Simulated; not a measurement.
# Co (P6_3/mmc): electron–phonon coupling and resistivity, part 4 of 5

Aim: how strongly do electrons couple to phonons in Co (P6_3/mmc), and what resistivity does that give?

DFT PBE, scalar-relativistic, plane waves, PAW.

So far, log mean phonon energy ħω_log, spin up (meV): step 5 (electron–phonon run: q 2×2×2, k 8×8×4, scattering 12×12×8) 22.5; step 6 (k-mesh 12×12×6, scattering mesh 18×18×8, q mesh 3×3×2) 22.8. Also resistivity at 300 K (μΩ cm): step 5 2.73; step 6 2.63. The relaxed cell has a = 2.495, c = 4.035 Å (conventional setting).

## 7. Coupling and resistivity: q 3×3×2, k 12×12×8, scattering 24×24×12

The next rung changes the k mesh of the density and its response; the scattering mesh, which samples the Fermi surface.

Input file input.yaml:

```yaml
crystal:
  lattice:
    - [2.4945666513, 0.0, 0.0]
    - [-1.2472833256, 2.1603580915, 0.0]
    - [0.0, 0.0, 4.0354725021]
  atoms:
    - { symbol: Co, position: [0.3333333333, 0.6666666667, 0.25], spin: 1.88 }
    - { symbol: Co, position: [0.6666666667, 0.3333333333, 0.75], spin: 1.88 }
kpoints:
  mp_grid: { grid: [12, 12, 8] }
hamiltonian:
  xc: pbe
scf:
  occupations: { method: gaussian, width: 0.15 }
output:
  eigenvalues: true
  populations: true
magnetization:
  spin_polarized: true
phonons:
  method: dfpt
  qmesh: [3, 3, 2]
  temperatures: { t_max: 1000, t_step: 50 }
  qpath:
    path:
      - [[0.0, 0.0, 0.0], [0.5, 0.0, 0.0], [0.33333333, 0.33333333, 0.0], [0.0, 0.0, 0.0], [0.0, 0.0, 0.5], [0.5, 0.0, 0.5], [0.33333333, 0.33333333, 0.5], [0.0, 0.0, 0.5]]
      - [[0.5, 0.0, 0.5], [0.5, 0.0, 0.0]]
      - [[0.33333333, 0.33333333, 0.5], [0.33333333, 0.33333333, 0.0]]
    npoints: 10
  electrical_resistivity:
    mesh: [24, 24, 12]
    temperatures: [20.0, 50.0, 80.0, 100.0, 150.0, 200.0, 273.0, 300.0, 400.0, 500.0, 600.0, 800.0]
```

Started as:

```
dft run input.yaml --threads 4 --pin off --max-ram 10240MiB --backend cpu --events-out ev --progress --plain --runs-dir out
```

Numbers of over 12 decimals in the logs are rounded to 6 here.

The log of the run:

```text
[...]
Crystal: 2 atoms, lattice volume = 21.748 Å³
Basis set: ecut = 420 eV, 403 PW (Γ), exchange–correlation on 36×36×60 points (8 copies of the dense FFT grid, shifted against one another)
Bands: 23, of which v1, the nominal top of the filled ones, is band 17 counted from 1 (16 counted from 0)
Symmetry: 24 space group operations
[...]
k-points: 95 of 1152
[...]
Starting moments: Σ|m| = 3.76 μB on 2 of 2 sites
[...]
SCF 1 converged in 10 iterations: F = -10252.309397 eV  dr2 = 2.79e-9
[...]
SCF iter   6: F=-10252.309397 eV  HF=-10252.309397 eV  |F-HF|=1.82e-12  |Δ(HF+E_count)|=  1.82e-12  Δρ=1.15e-7 (↑7.54e-8 ↓1.15e-7)  dr2=4.73e-12  dr2_m=1.15e-13  M=3.282 μB ∫|m|=3.602 μB  ethr=1.00e-12  ⟨swp⟩=3.0  Hψ=14736  notcnv=0
SCF 2 converged in 6 iterations: F = -10252.309397 eV  dr2 = 4.73e-12
[...]
WARN: eigensolver did not converge (σ=↑ k=1): 1 band(s) unlocked after 20 sweeps at ethr=1.01e-12 eV (storage-precision floor; scheduled 1.00e-12 eV) (lowest unlocked band 22, counted from 0; max residual 2.74e-6 eV among the unlocked bands, 2.74e-6 eV over every band; other slots of this pass that fall short are told together in one closing line; warning suppressed until the next SCF loop or pass starts)
[...]
SCF iter   6: F=-10252.309397 eV  HF=-10252.309397 eV  |F-HF|=5.46e-12  |Δ(HF+E_count)|=  1.82e-12  Δρ=1.15e-7 (↑7.61e-8 ↓1.15e-7)  dr2=4.76e-12  dr2_m=1.12e-13  M=3.282 μB ∫|m|=3.602 μB  ethr=1.00e-12  ⟨swp⟩=1.0  Hψ=9500  notcnv=0
SCF 3 converged in 6 iterations: F = -10252.309397 eV  dr2 = 4.76e-12
[...]
SCF converged after 6 iterations
Magnetization: 3.2817 μB (18.6408 up, 15.3592 down)
Absolute magnetization: 3.6025 μB (∫|ρ↑−ρ↓|, with the PAW one-centre terms)
[...]
Per-site moments (μB) at R_I (Å): [(1.714738, 1.022596), (1.714738, 1.022596)]
Free energy (F): -10252.309397 eV
[...]
Internal energy: -10252.289005 eV  (E = F + TS)
E sigma→0 (E₀):  -10252.299201 eV
Entropy (-TS):   -0.020393 eV (-10.196 meV/atom)
Fermi energy:    18.629479 eV
[...]
--- Band table (eV; the first three rows and the last of 190) ---
  k-point 0 ↑: bands = [... 13 lower, 16.3398, 16.3398, 16.6882, 16.6882, 17.7950, 17.7950, 18.4600, 24.9048, ... 2 higher]
  k-point 1 ↑: bands = [... 13 lower, 16.2967, 16.2967, 16.7863, 16.7863, 17.7867, 17.7867, 17.8534, 25.8229, ... 2 higher]
  k-point 2 ↑: bands = [... 13 lower, 16.1886, 16.1886, 16.7399, 17.0069, 17.0069, 17.7469, 17.7469, 27.9357, ... 2 higher]
  k-point 94 ↓: bands = [... 13 lower, 16.8932, 18.4826, 18.4826, 19.7538, 19.7538, 24.9191, 24.9191, 26.6152, ... 2 higher]
[...]
ASR residual: 9.642e-5 → 0.000e0 eV/Å²; symmetrization residual: 1.301e-9 eV/Å²
  ASR residual per site (eV/Å²): 9.64e-5 9.64e-5
  Γ frequencies (cm⁻¹): 0.00 0.00 0.00 148.32 148.32 226.70
--- Phonons (arbitrary-q DFPT): 6 irreducible q on the 3×3×2 mesh ---
[...]
interpolated dispersion: 93 rows × 6 modes
[...]
--- Electrical resistivity: potentials and phonons of a 3×3×2 supercell ---
[...]
at the Fermi level of each mesh (of a tensor a third of its trace):
[...]
24×24×12     up              0.3106              5.0367    0.0688    0.0682          23.008
       24×24×12   down              1.4306              3.8655    0.6014    0.6245          23.462
        12×12×6     up              0.3098              5.0862    0.0701    0.0724          22.927
        12×12×6   down              1.3743              3.8017    0.5780    0.6003          23.419
          6×6×3     up              0.2330              4.7468    0.0581    0.0718          22.450
          6×6×3   down              1.2138              3.3627    0.4450    0.4534          23.876
  resistivity on the deck's mesh, µΩ·cm:
[...]
20.00     4.5329e-4              no     2.0843e-4     2.0843e-4     9.4302e-4       1.1626e-3         1.2323e-3
     50.00     4.5510e-2              no     3.8799e-2     3.8799e-2     5.8932e-2       7.5401e-2         5.4980e-2
     80.00     2.4155e-1              no     2.1709e-1     2.1709e-1     2.9048e-1       3.2401e-1         2.6787e-1
    100.00     4.3954e-1              no     3.9896e-1     3.9896e-1     5.2069e-1       5.4247e-1         4.7854e-1
    150.00      1.0049e0              no     9.2038e-1     9.2038e-1      1.1740e0        1.1286e0          1.0775e0
    200.00      1.5656e0              no      1.4383e0      1.4383e0      1.8204e0        1.7071e0          1.6721e0
    273.00      2.3431e0              no      2.1562e0      2.1562e0      2.7169e0        2.5208e0          2.4970e0
    300.00      2.6218e0              no      2.4134e0      2.4134e0      3.0385e0        2.8149e0          2.7928e0
    400.00      3.6310e0              no      3.3446e0      3.3446e0      4.2037e0        3.8856e0          3.8630e0
    500.00      4.6218e0              no      4.2587e0      4.2587e0      5.3478e0        4.9411e0          4.9119e0
    600.00      5.6064e0              no      5.1675e0      5.1675e0      6.4843e0        5.9923e0          5.9523e0
    800.00      7.5812e0              no      6.9918e0      6.9918e0      8.7600e0        8.1081e0          8.0309e0
[...]
vibrations of 18 cells: unjudged by the run; compare a larger repeat
[...]
--- Löwdin populations: 2 sites ---
  site symbol       q [e]    m [muB]
     0     Co     16.7793     1.7054
     1     Co     16.7793     1.7054
  spilling = 0.012980 (of n_electrons = 34.000000)
```

The job ended after 8.7 min (4 threads of Arm Neoverse V2, shared host; peak memory 6.3 GiB).

This step gave:

```yaml
magnetization: 3.282 μB
absolute_magnetization: 3.603 μB
site_moments: 1.715, 1.715 μB
zero_point_energy: 0.07514 eV/cell
highest_frequency_solved_or_plainly_interpolated: 300.5 cm⁻¹
debye_temperature_second_moment: 388 K
resistivity_at_300_k: 2.622 μΩ cm, mean of the axes
resistivity_times_mean_free_path: 7.367, 7.367, 4.75 × 10⁻¹⁶ Ω m² (xx, yy, zz)
coupling_lambda_by_branch: 0.0904, 0.0821, 0.0849, 0.0831, 0.0717, 0.0942 (branches by rank of frequency)
coupling_constant_lambda_spin_up: 0.06884
coupling_constant_lambda_spin_down: 0.6014
log_mean_phonon_energy_omega_log_spin_up: 23.01 meV
log_mean_phonon_energy_omega_log_spin_down: 23.46 meV
density_of_states_at_the_fermi_level_spin_up: 0.3106 states/eV a spin and cell
density_of_states_at_the_fermi_level_spin_down: 1.431 states/eV a spin and cell
transport_coupling_constant_lambda_tr_spin_up: 0.06431, 0.06431, 0.07612 (xx, yy, zz)
```

One curve a spin channel. Table of Eliashberg function α²F by phonon energy:

```
phonon energy (meV)   α²F up  α²F tr up  α²F down  α²F tr down
                  2        0          0    1.4e-4            0
                  4   2.2e-4     1.0e-4   0.00190       6.5e-4
                  6   7.0e-4     3.1e-4   0.00507      0.00265
                  8  0.00130     8.0e-4   0.00959      0.00609
                 10  0.00229    0.00149    0.0158       0.0103
                 12  0.00372    0.00262    0.0254       0.0178
                 14  0.00598    0.00448    0.0422       0.0320
                 16  0.00997    0.00797    0.0796       0.0609
                 18   0.0219     0.0187     0.198        0.183
                 20   0.0537     0.0541     0.427        0.419
                 22   0.0340     0.0376     0.327        0.325
                 24   0.0391     0.0462     0.373        0.413
                 26   0.0375     0.0470     0.343        0.378
                 28   0.0380     0.0413     0.356        0.385
                 30   0.0476     0.0412     0.311        0.308
                 32   0.0464     0.0449     0.293        0.372
                 34   0.0486     0.0434     0.435        0.532
                 36   0.0168     0.0166     0.282        0.332
```

Some states were left unconverged by the eigensolver. By its own test the run is not converged in the mesh. λ = 0.506 and 2.62 μΩ cm at 300 K, against 0.510 and 2.63 in the run with q 3×3×2, k 12×12×6, scattering 18×18×8 (-0.8 % and -0.5 %).

## 8. Coupling and resistivity: q 6×6×3, k 18×18×9, scattering 24×24×12

The next rung changes the q mesh, which sets the reach of the force constants and couplings; the k mesh of the density and its response.

input.yaml, as its differences from that of step 7:

```diff
@@ -9,3 +9,3 @@
 kpoints:
-  mp_grid: { grid: [12, 12, 8] }
+  mp_grid: { grid: [18, 18, 9] }
 hamiltonian:
@@ -21,3 +21,3 @@
   method: dfpt
-  qmesh: [3, 3, 2]
+  qmesh: [6, 6, 3]
   temperatures: { t_max: 1000, t_step: 50 }
```

The log of the run:

```text
[...]
Crystal: 2 atoms, lattice volume = 21.748 Å³
Basis set: ecut = 420 eV, 403 PW (Γ), exchange–correlation on 36×36×60 points (8 copies of the dense FFT grid, shifted against one another)
Bands: 23, of which v1, the nominal top of the filled ones, is band 17 counted from 1 (16 counted from 0)
Symmetry: 24 space group operations
[...]
k-points: 185 of 2916
[...]
Starting moments: Σ|m| = 3.76 μB on 2 of 2 sites
[...]
SCF 1 converged in 10 iterations: F = -10252.313510 eV  dr2 = 5.72e-10
[...]
SCF iter   1: F=—  HF=-10252.313510 eV  |F-HF|=—  |Δ(HF+E_count)|=         —  Δρ=2.25e-7 (↑2.25e-7 ↓1.95e-7)  dr2=2.25e-11  dr2_m=1.49e-12  M=3.191 μB ∫|m|=3.532 μB  β_m=0.65  ethr=4.88e-9  ⟨swp⟩=3.9  Hψ=59409  notcnv=0
eigensolver tolerance schedule: the retry pair's looser diagonalisation over-reported the residual by 73695.32 of it (diagonalisation noise at 0.13 of the residual, at the tolerance the schedule requests for it); recorded, not acted on — ethr = c·dr2/N_el stays at c = 1.0e-1
[...]
SCF iter   2: F=—  HF=-10252.313510 eV  |F-HF|=—  |Δ(HF+E_count)|=  2.53e-10  Δρ=1.04e-7 (↑1.04e-7 ↓9.77e-8)  dr2=3.64e-12  dr2_m=3.56e-13  M=3.191 μB ∫|m|=3.532 μB  β_m=0.61  ethr=1.00e-12  ⟨swp⟩=2.7  Hψ=16612  notcnv=0
[...]
SCF iter   4: F=-10252.313510 eV  HF=-10252.313510 eV  |F-HF|=0.00e0  |Δ(HF+E_count)|=  3.09e-11  Δρ=1.16e-7 (↑8.37e-8 ↓1.16e-7)  dr2=2.65e-13  dr2_m=1.93e-12  M=3.191 μB ∫|m|=3.532 μB  ethr=1.00e-12  ⟨swp⟩=4.0  Hψ=34670  notcnv=0
SCF 2 converged in 4 iterations: F = -10252.313510 eV  dr2 = 2.65e-13
[...]
phonons.qmesh, q = [0.1667, 0.1667, 0.3333]: its response loops start from zero, take more passes and end by a threshold: the memory limit or budget leaves too little room for the subspace of the ground state's own states beside the solves, or none could be made (phonons.method)
[...]
SCF iter   4: F=-10252.313510 eV  HF=-10252.313510 eV  |F-HF|=1.82e-12  |Δ(HF+E_count)|=  3.09e-11  Δρ=1.17e-7 (↑8.38e-8 ↓1.17e-7)  dr2=2.64e-13  dr2_m=1.94e-12  M=3.191 μB ∫|m|=3.532 μB  ethr=1.00e-12  ⟨swp⟩=2.0  Hψ=21245  notcnv=0
SCF 3 converged in 4 iterations: F = -10252.313510 eV  dr2 = 2.64e-13
[...]
SCF converged after 4 iterations
Magnetization: 3.1907 μB (18.5953 up, 15.4047 down)
Absolute magnetization: 3.5331 μB (∫|ρ↑−ρ↓|, with the PAW one-centre terms)
[...]
Per-site moments (μB) at R_I (Å): [(1.673724, 1.022596), (1.673724, 1.022596)]
Free energy (F): -10252.313510 eV
[...]
Internal energy: -10252.293827 eV  (E = F + TS)
E sigma→0 (E₀):  -10252.303669 eV
Entropy (-TS):   -0.019684 eV (-9.842 meV/atom)
Fermi energy:    18.647547 eV
[...]
--- Band table (eV; the first three rows and the last of 370) ---
  k-point 0 ↑: bands = [... 13 lower, 16.3673, 16.3673, 16.7149, 16.7149, 17.8229, 17.8229, 18.4699, 24.9259, ... 2 higher]
  k-point 1 ↑: bands = [... 13 lower, 16.3328, 16.3328, 16.7940, 16.7940, 17.8166, 17.8166, 17.9777, 25.6640, ... 2 higher]
  k-point 2 ↑: bands = [... 13 lower, 16.2433, 16.2433, 16.9800, 16.9800, 16.9954, 17.7879, 17.7879, 27.4241, ... 2 higher]
  k-point 184 ↓: bands = [... 13 lower, 16.8940, 18.3834, 18.5872, 19.7372, 19.7372, 24.8964, 24.8964, 26.1319, ... 2 higher]
[...]
ASR residual: 2.621e-5 → 0.000e0 eV/Å²; symmetrization residual: 1.301e-9 eV/Å²
  ASR residual per site (eV/Å²): 2.62e-5 2.62e-5
  Γ frequencies (cm⁻¹): 0.00 0.00 0.00 148.20 148.20 234.46
--- Phonons (arbitrary-q DFPT): 14 irreducible q on the 6×6×3 mesh ---
[...]
interpolated dispersion: 93 rows × 6 modes
[...]
--- Electrical resistivity: potentials and phonons of a 6×6×3 supercell ---
[...]
at the Fermi level of each mesh (of a tensor a third of its trace):
[...]
24×24×12     up              0.3132              4.9754    0.0697    0.0689          22.800
       24×24×12   down              1.4325              3.8713    0.6059    0.6350          23.352
        12×12×6     up              0.3125              5.0423    0.0709    0.0730          22.840
        12×12×6   down              1.3839              3.8214    0.5847    0.6132          23.334
          6×6×3     up              0.2338              4.6950    0.0576    0.0714          22.581
          6×6×3   down              1.2393              3.3938    0.4529    0.4644          23.839
  resistivity on the deck's mesh, µΩ·cm:
[...]
20.00     5.1392e-4              no     2.1886e-4     2.1886e-4     1.1040e-3       1.2804e-3         1.2632e-3
     50.00     4.8507e-2              no     4.0776e-2     4.0776e-2     6.3969e-2       8.0313e-2         5.7812e-2
     80.00     2.5311e-1              no     2.2596e-1     2.2596e-1     3.0740e-1       3.3874e-1         2.7957e-1
    100.00     4.5814e-1              no     4.1407e-1     4.1407e-1     5.4627e-1       5.6496e-1         4.9801e-1
    150.00      1.0419e0              no     9.5226e-1     9.5226e-1      1.2211e0        1.1714e0          1.1182e0
    200.00      1.6204e0              no      1.4864e0      1.4864e0      1.8884e0        1.7700e0          1.7335e0
    273.00      2.4228e0              no      2.2271e0      2.2271e0      2.8143e0        2.6123e0          2.5875e0
    300.00      2.7106e0              no      2.4926e0      2.4926e0      3.1465e0        2.9168e0          2.8938e0
    400.00      3.7530e0              no      3.4544e0      3.4544e0      4.3501e0        4.0257e0          4.0023e0
    500.00      4.7768e0              no      4.3991e0      4.3991e0      5.5323e0        5.1189e0          5.0893e0
    600.00      5.7949e0              no      5.3390e0      5.3390e0      6.7067e0        6.2076e0          6.1679e0
    800.00      7.8384e0              no      7.2279e0      7.2279e0      9.0594e0        8.4061e0          8.3248e0
[...]
vibrations of 108 cells: unjudged by the run; compare a larger repeat
[...]
--- Löwdin populations: 2 sites ---
  site symbol       q [e]    m [muB]
     0     Co     16.7806     1.6620
     1     Co     16.7806     1.6620
  spilling = 0.012907 (of n_electrons = 34.000000)
```

Elapsed: 37 min, on 4 threads; peak memory 6.7 GiB; 2.4 h of CPU time.

This step gave:

* magnetization: 3.191 μB
* absolute magnetization: 3.533 μB
* site moments: 1.674, 1.674 μB
* zero point energy: 0.07506 eV/cell
* highest frequency, solved or plainly interpolated: 286.6 cm⁻¹
* Debye temperature (second moment): 387 K
* resistivity at 300 K: 2.711 μΩ cm, mean of the axes
* resistivity times mean free path: 7.37, 7.37, 4.765 × 10⁻¹⁶ Ω m² (xx, yy, zz)
* coupling λ by branch: 0.0944, 0.0865, 0.0838, 0.0811, 0.0806, 0.0832 (branches by rank of frequency)
* coupling constant λ, spin up: 0.0697
* coupling constant λ, spin down: 0.6059
* log mean phonon energy ħω_log, spin up: 22.8 meV
* log mean phonon energy ħω_log, spin down: 23.35 meV
* density of states at the Fermi level, spin up: 0.3132 states/eV a spin and cell
* density of states at the Fermi level, spin down: 1.432 states/eV a spin and cell
* transport coupling constant λ_tr, spin up: 0.065, 0.065, 0.07663 (xx, yy, zz)

Solved on the 6×6×3 mesh alone; all other wavevectors are interpolated. Phonon branches along the path, in cm⁻¹:

```
    point  branch 1  branch 2  branch 3  branch 4  branch 5  branch 6
        Γ         0         0         0       148       148       234
  halfway       114       118       180       202       233       235
        M       137       173       205       244       261       277
  halfway       179       188       227       236       256       275
        K       217       217       220       250       250       265
  halfway       135       142       186       225       232       238
        Γ         0         0         0       148       148       234
  halfway        64        64       126       134       134       261
        A       105       105       105       105       238       238
  halfway       160       160       180       180       252       252
        L       167       167       183       183       284       284
  halfway       150       150       217       217       280       280
        H       135       135       249       249       272       272
  halfway       166       166       189       189       257       257
        A       105       105       105       105       238       238
jump to L       167       167       183       183       284       284
  halfway       156       163       199       210       276       281
        M       137       173       205       244       261       277
jump to H       135       135       249       249       272       272
  halfway       175       175       229       262       266       266
        K       217       217       220       250       250       265
```

The phonon branches as a text plot (rows in cm⁻¹):

```
    281 |       ***                      *****           ****
    269 |     **   ****          *     **     *****        * ****
    257 |    * *****  ***       *     *            *        *****
    245 |     ***** ***  *     *  *           ***   *       **
    233 |******    *   ********    ***           *   ****  *  *
    221 |    *      *** * *       *          *    *            **
    209 |   *   *** * *                     *             * *   *
    197 |  *  **   *   * * *               *             ***
    185 |    *          * *           ** **        **    *     *
    173 | * *   ***     *  **    *     ***               * **
    161 | **   *  *      *  **       **   **      ****   **   *
    149 |*    *            * ***            **   *         *
    137 |  * *****        *     *   **        ***    **     **
    125 |    *                   *                    *
    113 |                         ***                  *
    102 |   *               *   * *                     *
     90 | * *              *
     78 |  *                     *
     66 |
     54 |**                 ** **
     42 |
     30 |*                   * *
     18 |
      6 |                     *
         Γ      M    K        Γ   A       L    H       A|L M|H  K
```

One curve a spin channel. Table of Eliashberg function α²F by phonon energy:

```
phonon energy (meV)   α²F up  α²F tr up  α²F down  α²F tr down
                  1        0          0         0            0
                  2        0          0    1.7e-4            0
                  3   1.3e-4          0    9.9e-4       2.0e-4
                  4   3.0e-4     1.0e-4   0.00188       4.9e-4
                  5   5.5e-4     2.0e-4   0.00326      0.00116
                  6   8.0e-4     3.1e-4   0.00476      0.00215
                  7  0.00107     5.7e-4   0.00656      0.00359
                  8  0.00143     8.3e-4   0.00883      0.00547
                  9  0.00179    0.00109    0.0114      0.00746
                 10  0.00235    0.00155    0.0148       0.0101
                 11  0.00303    0.00211    0.0190       0.0134
                 12  0.00393    0.00275    0.0252       0.0187
                 13  0.00514    0.00371    0.0341       0.0271
                 14  0.00658    0.00488    0.0463       0.0382
                 15  0.00854    0.00658    0.0657       0.0530
                 16   0.0117    0.00927     0.101       0.0809
                 17   0.0180     0.0153     0.161        0.147
                 18   0.0381     0.0379     0.347        0.371
                 19   0.0501     0.0487     0.401        0.393
                 20   0.0439     0.0432     0.340        0.327
                 21   0.0411     0.0438     0.342        0.326
                 22   0.0301     0.0332     0.274        0.269
                 23   0.0320     0.0361     0.300        0.315
                 24   0.0372     0.0446      0.35        0.385
                 25   0.0381     0.0468     0.359        0.404
                 26   0.0355     0.0434     0.317        0.346
                 27   0.0365     0.0435     0.327        0.359
                 28   0.0373     0.0414     0.350        0.387
                 29   0.0534     0.0508     0.737        0.776
                 30   0.0393     0.0353     0.338        0.364
                 31   0.0590     0.0516     0.399        0.436
                 32   0.0663     0.0629     0.424        0.535
                 33   0.0688     0.0608     0.520        0.674
                 34   0.0604     0.0555     0.753        0.889
                 35  0.00830     0.0101     0.173        0.226
```

(Part 4 of 5 ends here.)

[Logs are printed without paths, hosts, clocks, repeated set-up lines and the standing remarks that a program may print on its own settings, such as how far it seeks lower states.]

[Hosts, paths, dates, database ids (printed as entryN), source tags and the programs' standing remarks are cut or masked in the printed files.]
